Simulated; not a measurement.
# One crystal, many levels of theory: WS2/WSe2 (heterobilayer), part 2 of 2

Wanted: a ladder of band gaps for WS2/WSe2 (heterobilayer), cheapest first.

Density functionals, hybrids and G0W0, plane waves, PAW. Known limits of the many-body steps: not at the basis limit; coarse mesh for a sheet; no spin-orbit coupling.

So far. Step 3 (PBE+SOC on the 9×9×1 mesh): The gap stands −0.21 eV against PBE, and the valence top moves to (0.333, 0.333, 0.000). Step 4 (HSE06 on the 9×9×1 mesh): The gap stands +0.43 eV against PBE.

In doubt: masses and optical values from hybrid runs of this build are listed as unsure (step 6), which bears on the screening that GW takes from such a start.

### 5. G0W0@PBE, 9×9×1 mesh, 732 empty bands, screening to 90 eV

G0W0 replaces the xc potential by the self-energy, built once from these orbitals. Only a window of levels is corrected, while the sums run over the empty bands that the input names.

This step: G0W0 on PBE, plane waves, PAW.

Contents of input.yaml:

```yaml
crystal:
  lattice:
    - [3.2186971181, 0.0, 0.0]
    - [-1.6093485591, 2.7874734714, 0.0]
    - [0.0, 0.0, 42.1]
  atoms:
    - { symbol: W, position: [0.3333333333, 0.6666666667, 0.424600387] }
    - { symbol: S, position: [0.6666666667, 0.3333333333, 0.4614592014] }
    - { symbol: S, position: [0.6666666667, 0.3333333333, 0.3876700967] }
    - { symbol: W, position: [0.6666666667, 0.3333333333, 0.571715632] }
    - { symbol: Se, position: [0.0, 0.0, 0.6123299033] }
    - { symbol: Se, position: [0.0, 0.0, 0.5311489158] }
  periodic: [true, true, false]
kpoints:
  mp_grid: { grid: [9, 9, 1] }
hamiltonian:
  xc: pbe
scf:
  occupations: { method: fixed }
  convergence: { dr2_threshold: 1.0e-10 }
gw:
  n_empty_bands: 732
  ecut_chi: 90.0
  qp_bands: [v2, c2]
  qp_kpoints: band_edges
  screening: { model: contour_deformation }
```

Started as:

```console
$ dft run input.yaml --threads 3 --pin off --max-ram 92160MiB --backend cuda --events-out ev --progress --plain --runs-dir out --devices 1 --max-vram 13GiB  # rebuilt from the run's record
```

Numbers of over 12 decimals in the logs are rounded to 6 here.

The program printed:

```text
GPUs: using 1 of 1 available (devices: 1).
[...]
GPU FFT provider: cuFFT
GPU libraries: cuBLAS 13.8.2, cuFFT 12.4.0, cuSOLVER 12.3.4
Crystal: 6 atoms, lattice volume = 377.723 Å³
Basis set: ecut = 420 eV, 7497 PW (Γ)
Bands: 44, of which v1, the nominal top of the filled ones, is band 36 counted from 1 (35 counted from 0)
Symmetry: 6 space group operations
[...]
k-points: 12 of 81 (time reversal used)
[...]
1    38     -2.9604   -13.7905    -4.0288   -18.3106  0.7422    -2.4633    -2.4691  root
[...]
11    35     -5.6903   -18.8602     0.3837   -18.2948  0.7427    -5.8725    -5.8720  root
    11    36     -5.0813   -18.3627     0.4559   -17.6795  0.7453    -5.3094    -5.3086  root
    11    37     -4.0344   -15.7805    -3.4850   -19.7042  0.7421    -3.5921    -3.5957  root
    11    38     -3.1134   -15.7520    -3.8047   -19.9700  0.7395    -2.6966    -2.7001  root
[key lines of the parts left out:]
SCF converged after 14 iterations
Free energy (F): -33515.924547 eV
Fermi energy:    -5.049129 eV
```

Elapsed: 3 min, on 1 × NVIDIA H100 80GB HBM3 (shared by 6 runs) with 3 threads of AMD EPYC 7R13 (Zen 3), shared host; peak memory 3.7 GiB; 4.9 min of CPU time.

Numbers from this step:

```
bands summed                                 : 768
plane waves in the screening matrix          : 791
G0W0 gap on the mesh                         : 1.652 eV
k of the valence top                         : 0, 0, 0
k of the conduction bottom                   : 0.3333, 0.3333, 0
starting gap on the mesh                     : 1.015 eV
least direct G0W0 gap on the computed points : 1.713 eV
```

The gap on the mesh goes from 1.01 eV to 1.65 eV, a correction of +0.64 eV. Between the two edge states, bare exchange in place of the xc potential would open the gap by 4.70 eV, and correlation takes back 4.06 eV.

### 6. G0W0@HSE06, 9×9×1 mesh, 340 empty bands, screening to 54 eV

One-shot GW remembers its start. Another functional's orbitals and levels show by how much. Bands and cutoff are not those of the step before, so part of the change comes from them.

This step: G0W0 on HSE06, plane waves, PAW.

input.yaml: that of step 5 with these lines changed.

```diff
@@ -16,9 +16,8 @@
 hamiltonian:
-  xc: pbe
+  xc: hse06
 scf:
   occupations: { method: fixed }
-  convergence: { dr2_threshold: 1.0e-10 }
 gw:
-  n_empty_bands: 732
-  ecut_chi: 90.0
+  n_empty_bands: 340
+  ecut_chi: 54
   qp_bands: [v2, c2]
```

The program printed:

```text
GPUs: using 1 of 1 available (devices: 1).
[...]
GPU FFT provider: cuFFT
GPU libraries: cuBLAS 13.8.2, cuFFT 12.4.0, cuSOLVER 12.3.4
Crystal: 6 atoms, lattice volume = 377.723 Å³
Basis set: ecut = 420 eV, 7497 PW (Γ)
Bands: 44, of which v1, the nominal top of the filled ones, is band 36 counted from 1 (35 counted from 0)
Symmetry: 6 space group operations
[...]
k-points: 12 of 81 (time reversal used)
[...]
1    37     -2.7930   -13.1894    -3.4656   -17.1859  0.7694    -2.2569    -2.2622  root
     1    38     -2.6813   -13.5265    -3.7324   -17.8192  0.7757    -2.1155    -2.1209  root
[...]
11    35     -6.1052   -18.7200     0.5704   -18.3941  0.7749    -5.8613    -5.8607  root
    11    36     -5.4549   -18.2414     0.6534   -17.8087  0.7759    -5.2348    -5.2342  root
    11    37     -4.0016   -15.6425    -3.0808   -19.3466  0.7746    -3.3728    -3.3783  root
    11    38     -2.9634   -15.5721    -3.3932   -19.5253  0.7715    -2.3986    -2.4034  root
[key lines of the parts left out:]
Free energy (F): -33521.931336 eV
Fermi energy:    -5.442578 eV
```

Elapsed: 2.9 min, on 1 × NVIDIA H100 80GB HBM3 (shared by 6 runs) with 3 threads; peak memory 3.2 GiB.

Numbers from this step:

* bands summed: 376
* plane waves in the screening matrix: 297
* G0W0 gap on the mesh: 1.788 eV
* k of the valence top: 0, 0, 0
* k of the conduction bottom: 0.3333, 0.3333, 0
* starting gap on the mesh: 1.441 eV
* least direct G0W0 gap on the computed points: 1.856 eV

Against the run with 9×9×1 mesh, 732 empty bands, screening to 90 eV on PBE, the gap moves by +0.14 eV, while the start moved by +0.43 eV.

### 7. Gap and cost by level

Times are wall times on 1 × NVIDIA H100 80GB HBM3 (shared by 6 runs) with 3 threads of AMD EPYC 7R13 (Zen 3), shared host, good to a factor of about two. G0W0 rows are gaps on the mesh, lowered by the amount that the mesh misses the start's edges, a rough step that assumes the same correction there, and left as they are where G0W0 moved an edge. Each GW time includes its own self-consistent start, and the row with a band path holds that path's cost.

```
     level   mesh  empty bands, cutoff  gap (eV)  least direct gap (eV)     time
       PBE  9×9×1                    -      1.01                   1.05     10 s
   PBE+SOC  9×9×1                    -      0.80                   0.80    6.5 s
     HSE06  9×9×1                    -      1.44                   1.45     43 s
  G0W0@PBE  9×9×1           732, 90 eV      1.65                      -    3 min
G0W0@HSE06  9×9×1           340, 54 eV      1.79                      -  2.9 min
```

### 8. Summary of results

- PBE: 1.01 eV
- PBE+SOC: 0.80 eV
- HSE06: 1.44 eV
- G0W0@PBE: 1.65 eV (768 bands)
- G0W0@HSE06: 1.79 eV (376 bands)
- how G0W0 is read: gap on the mesh, lowered by the amount that the mesh misses the start's edges, a rough step that assumes the same correction there
- known limits: not at the basis limit; coarse mesh for a sheet; no spin-orbit coupling

What this shows: The lowest rung within 0.25 eV of G0W0@PBE is HSE06 (1.44 eV). Of the functionals, HSE06 lies nearest G0W0@PBE (−0.21 eV), at 0.24 times its time. The G0W0 values span 0.14 eV over their starting points, which themselves span 0.43 eV; the highest and lowest are at different counts of bands, so the spread is not like for like. Spin-orbit coupling changes the PBE gap by −0.21 eV; only rows marked SOC hold it. The G0W0 rows differ in bands and cutoff, so their differences hold a basis part of either sign. Bands and cutoff are finite, so the gap is not at the basis limit. The miss can reach some tenths of an eV and take either sign; the mesh is an error of its own. The mesh in the plane is coarse for a sheet; gap and any exciton binding can still move on denser ones.

[Paths, hosts, dates, memory and timing lines, banners, echoed tables and standing remarks are left out of the program output.]

[Logs are printed without paths, hosts, clocks, repeated set-up lines and the standing remarks that a program may print on its own settings, such as how far it seeks lower states.]

[Runs of the session that timed out or met a known fault of the program may be left out.]

[Cells called generated may have been cut or substituted from an entry of the Crystallography Open Database or the Materials Project.]

[Hosts, paths, dates, database ids (printed as entryN), source tags and the programs' standing remarks are cut or masked in the printed files.]
